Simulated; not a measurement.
# Forces and charges in random cubic perovskite-type alloy of BaTiO3 and PbTiO3 (40 atoms), part 2 of 2

Wanted: forces, charges and levels of random cubic perovskite-type alloy of BaTiO3 and PbTiO3 (40 atoms).

Kohn-Sham DFT, PBE, PAW (set soft_2), plane waves.

The cell: 7 Ba, 8 Ti, 24 O and 1 Pb. The host structure and its lattice constant were typed by rule, without a check against the phase diagram. Sampling is at Γ alone, for a cell whose shortest periodic width is 8 Å. The levels lack spin–orbit coupling.

So far: The starting structure; Plane-wave single point.

## 2. Plane-wave single point (continued)

Valence density in the ac plane at fractional y = 0.003, with atoms of Ba and O and Pb within 0.2 Å of it. It is the smooth field of the valence electrons, not physical close to the nuclei.

Values in units of 1e0 e/Å³, 12 rows by 16 columns, each cell a mean:
```
1.1 1.1 0.3 0.1 0.1 0.1 0.9 3.5 4.9 2.0 0.3 0.1 0.1 0.2 0.9 1.2
0.6 0.3 0.2 0.4 0.6 0.3 0.2 0.4 0.6 0.3 0.2 0.5 0.7 0.3 0.3 0.5
0.1 0.1 0.6 3.3 4.8 1.4 0.2 0.1 0.1 0.1 0.6 3.6 5.1 1.5 0.2 0.1
0.1 0.1 0.5 2.4 3.5 1.1 0.2 0.1 0.1 0.1 0.5 2.3 3.2 1.0 0.2 0.1
1.0 0.6 0.2 0.2 0.3 0.2 0.4 0.8 0.9 0.6 0.2 0.2 0.3 0.2 0.5 0.9
0.7 1.2 0.4 0.1 0.1 0.2 1.0 1.1 0.8 1.2 0.4 0.1 0.1 0.2 1.1 1.0
1.1 1.1 0.3 0.1 0.1 0.2 0.9 1.2 1.0 1.2 0.4 0.1 0.1 0.2 0.9 1.2
0.5 0.3 0.2 0.5 0.7 0.3 0.3 0.5 0.6 0.4 0.2 0.5 0.7 0.3 0.3 0.5
0.1 0.1 0.5 3.3 5.3 1.7 0.2 0.1 0.1 0.1 0.6 3.5 5.2 1.6 0.2 0.1
0.1 0.1 0.4 2.1 3.3 1.1 0.2 0.1 0.1 0.1 0.4 2.1 3.2 1.0 0.2 0.1
0.9 0.6 0.2 0.2 0.3 0.2 0.3 0.9 1.2 0.6 0.2 0.2 0.2 0.2 0.4 0.8
0.8 1.2 0.4 0.1 0.1 0.1 1.1 4.8 6.8 2.6 0.4 0.1 0.1 0.2 1.0 1.0
```
Columns run along a (8.0 Å), rows up along c (8.0 Å). Atoms in or near the plane, at fractional coordinates: Ba at (0.00, 0.00), O at (0.25, 0.25), Ba at (0.00, 0.51), O at (0.25, 0.75), Pb at (0.50, 0.00), O at (0.75, 0.25), Ba at (0.50, 0.50), O at (0.75, 0.75).

Mean intrinsic-atomic-orbital charges: Ba +1.77, O -0.98, Pb +0.89, Ti +1.29 e. The largest share in the top eV of filled states is O p (96 % of the projected weight), and in the lowest eV of empty states Ti d (99 % of the projected weight).

## 3. Distances and neighbours

Bonds and neighbours are counted at the geometry of the runs.

Density 6.29 g/cm³, 12.76 Å³ an atom.

Pair distribution functions g(r), in bins of 0.2 Å:

| r (Å) | total | O-O | O-Ti | O-Ba | O-Pb | Ti-Ti | Ti-Ba |
| --- | --- | --- | --- | --- | --- | --- | --- |
| 1.90 | 1.77 | 0.00 | 7.40 | 0.00 | 0.00 | 0.00 | 0.00 |
| 2.10 | 1.29 | 0.00 | 5.35 | 0.00 | 0.00 | 0.00 | 0.00 |
| 2.30 | 0.00 | 0.00 | 0.00 | 0.00 | 0.00 | 0.00 | 0.00 |
| 2.50 | 0.00 | 0.00 | 0.00 | 0.00 | 0.00 | 0.00 | 0.00 |
| 2.70 | 1.16 | 1.93 | 0.00 | 2.04 | 1.10 | 0.00 | 0.00 |
| 2.90 | 4.95 | 6.57 | 0.00 | 10.70 | 11.60 | 0.00 | 0.00 |
| 3.10 | 0.00 | 0.00 | 0.00 | 0.00 | 0.00 | 0.00 | 0.00 |
| 3.30 | 0.02 | 0.00 | 0.00 | 0.00 | 0.00 | 0.00 | 0.32 |
| 3.50 | 1.33 | 0.00 | 0.00 | 0.00 | 0.00 | 0.00 | 16.64 |
| 3.70 | 0.00 | 0.00 | 0.00 | 0.00 | 0.00 | 0.00 | 0.00 |
| 3.90 | 1.04 | 1.79 | 0.00 | 0.00 | 0.00 | 5.25 | 0.00 |
| 4.10 | 0.86 | 1.40 | 0.00 | 0.00 | 0.00 | 4.29 | 0.00 |
| 4.30 | 0.01 | 0.00 | 0.06 | 0.00 | 0.00 | 0.00 | 0.00 |
| 4.50 | 2.43 | 0.00 | 10.11 | 0.00 | 0.00 | 0.00 | 0.00 |
| 4.70 | 0.00 | 0.00 | 0.00 | 0.00 | 0.00 | 0.00 | 0.00 |
| 4.90 | 4.08 | 5.65 | 0.00 | 8.48 | 8.49 | 0.00 | 0.00 |
| 5.10 | 0.00 | 0.00 | 0.00 | 0.00 | 0.00 | 0.00 | 0.00 |
| 5.30 | 0.00 | 0.00 | 0.00 | 0.00 | 0.00 | 0.00 | 0.00 |
| 5.50 | 0.07 | 0.07 | 0.00 | 0.00 | 0.00 | 0.61 | 0.00 |
| 5.70 | 1.83 | 3.11 | 0.00 | 0.00 | 0.00 | 8.93 | 0.00 |
| 5.90 | 1.00 | 0.00 | 4.16 | 0.00 | 0.00 | 0.00 | 0.00 |
| 6.10 | 0.70 | 0.00 | 2.91 | 0.00 | 0.00 | 0.00 | 0.00 |
| 6.30 | 2.44 | 3.39 | 0.00 | 5.09 | 5.09 | 0.00 | 0.00 |
| 6.50 | 0.23 | 0.00 | 0.00 | 0.00 | 0.00 | 0.00 | 3.02 |
| 6.70 | 0.88 | 0.00 | 0.00 | 0.00 | 0.00 | 0.00 | 10.86 |
| 6.90 | 0.85 | 1.41 | 0.00 | 0.00 | 0.00 | 4.24 | 0.00 |
| 7.10 | 0.43 | 0.00 | 1.79 | 0.00 | 0.00 | 0.00 | 0.00 |
| 7.30 | 0.52 | 0.00 | 2.12 | 0.07 | 0.00 | 0.00 | 0.00 |

Bonds by pair of elements; cutoffs follow the first minimum of g(r), held within bounds set by covalent radii, and pairs that aren't listed don't count as bonded (cutoffs were set anew for this text, so counts can differ from the run's own analysis):

| pair A-B | cutoff (Å) | bonds | mean length (Å) | spread (Å) | shortest (Å) | B about A | A about B |
| --- | --- | --- | --- | --- | --- | --- | --- |
| O-Ti | 2.48 | 48 | 2.00 | 0.032 | 1.94 | 2 | 6 |
| O-Ba | 3.27 | 84 | 2.83 | 0.027 | 2.75 | 3.5 | 12 |
| O-Pb | 2.82 | 3 | 2.81 | 0.01 | 2.80 | 0.125 | 3 |

How many atoms have how many bonded neighbours:

| element | mean | 3 | 5 | 6 | 12 |
| --- | --- | --- | --- | --- | --- |
| Ba | 12 | 0 | 0 | 0 | 7 |
| O | 5.62 | 0 | 9 | 15 | 0 |
| Pb | 3 | 1 | 0 | 0 | 0 |
| Ti | 6 | 0 | 0 | 8 | 0 |

Bond angles (no mean is given where the spread exceeds 20°):

| angle | count | mean (°) | spread (°) |
| --- | --- | --- | --- |
| Ba-O-Ti | 168 | 90 | 1 |
| O-Ti-O | 120 | - | - |
| Ba-O-Ba | 108 | - | - |
| Ti-O-Ti | 24 | 178 | 0.8 |
| Ba-O-Pb | 9 | - | - |

Bond length by coordination (bonds to H left out):

| element | coordination | atoms | mean bond length (Å) |
| --- | --- | --- | --- |
| O | 5 | 9 | 2.50 |
| O | 6 | 15 | 2.55 |

By these cutoffs all Ba atoms have 12, 62 % of O atoms have 6, all Pb atoms have 3 and all Ti atoms have 6 bonded neighbours. The Ba-O-Ti angle averages 90° with a spread of 1.0°.

The surroundings of Ti37, which bears the longest force, nearest first, numbered as they follow in the input and with coordinates relative to it.

| atom | x | y | z | distance (Å) | bonds | intrinsic-atomic-orbital charge (e) | Fx | Fy | Fz (eV/Å) |
| --- | --- | --- | --- | --- | --- | --- | --- | --- | --- |
| Ti37 | 0.00 | 0.00 | 0.00 | 0.00 | 6 | 1.29 | -0.84 | -0.28 | 1.13 |
| O38 | 0.03 | 0.02 | -1.97 | 1.97 | 6 | -0.98 | 0.07 | -0.06 | -0.51 |
| O40 | -0.01 | -1.98 | 0.05 | 1.98 | 6 | -1.01 | 0.04 | -0.13 | -0.05 |
| O33 | 0.04 | 0.02 | 1.99 | 1.99 | 5 | -0.98 | -0.07 | 0.12 | -0.02 |
| O19 | 2.00 | 0.02 | 0.01 | 2.00 | 6 | -0.99 | 0.06 | -0.05 | -0.22 |
| O30 | 0.00 | 2.01 | 0.03 | 2.01 | 6 | -0.95 | -0.01 | 0.71 | 0.12 |
| O39 | -2.01 | 0.03 | 0.00 | 2.01 | 5 | -0.97 | 0.55 | -0.16 | -0.11 |
| Ba16 | 1.97 | -2.00 | -1.98 | 3.43 | 12 | 1.77 | 0.11 | -0.02 | -0.01 |
| Ba6 | 1.97 | 2.05 | -1.94 | 3.45 | 12 | 1.77 | 0.30 | -0.18 | -0.27 |
| Ba36 | -2.00 | -1.97 | -2.00 | 3.45 | 12 | 1.77 | 0.08 | -0.19 | 0.23 |
| Ba1 | 1.98 | 2.00 | 2.02 | 3.46 | 12 | 1.76 | 0.29 | -0.16 | 0.02 |
| Pb21 | -1.98 | 2.02 | 2.01 | 3.47 | 3 | 0.89 | -0.23 | -0.31 | -0.12 |
| Ba31 | -2.03 | -1.99 | 2.00 | 3.47 | 12 | 1.76 | 0.28 | 0.28 | -0.06 |
| Ba11 | 2.01 | -1.99 | 2.02 | 3.47 | 12 | 1.77 | -0.16 | 0.28 | -0.01 |
| Ba26 | -2.01 | 2.05 | -2.01 | 3.50 | 12 | 1.76 | -0.08 | -0.10 | 0.26 |

The column of bonds counts only the pairs O-Ti within 2.48 Å, O-Ba within 3.27 Å, O-Pb within 2.82 Å; other neighbours, such as metal atoms beside each other in a compound, aren't counted, and periodic images can show an atom twice.

## 4. Summary of results

```
free energy per atom                             : -2180.5806 eV/atom
density                                          : 6.295 g/cm³
pressure                                         : 4.496 GPa
r.m.s. force component                           : 0.328 eV/Å
gap (highest filled to lowest empty level) : 1.393 eV
wall time of the 1 DFT run                       : 6.5 s
```

In words: The highest filled and lowest empty levels differ by 1.39 eV at Γ alone; the mesh holds the band edges only if they fold onto it, so the gap at this level can be narrower or closed. By these cutoffs all Ba atoms have 12, 62 % of O atoms have 6, all Pb atoms have 3 and all Ti atoms have 6 bonded neighbours.

**Limits.** The geometry was built by rule, was displaced at random and isn't relaxed at this level: its force components are 0.33 eV/Å r.m.s. The pressure of 4.5 GPa says that the cell would expand at this level of theory.

Run time: 6.5 s on 4 threads of Arm Neoverse V1, shared host (SCF and DOS, PBE, Ba7Ti8PbO24, 40 atoms, k-mesh 1×1×1, cutoff 420 eV).

[Logs are printed without paths, hosts, clocks, repeated set-up lines and the standing remarks that a program may print on its own settings, such as how far it seeks lower states.]

[Hosts, paths, dates, database ids (printed as entryN), source tags and the programs' standing remarks are cut or masked in the printed files.]
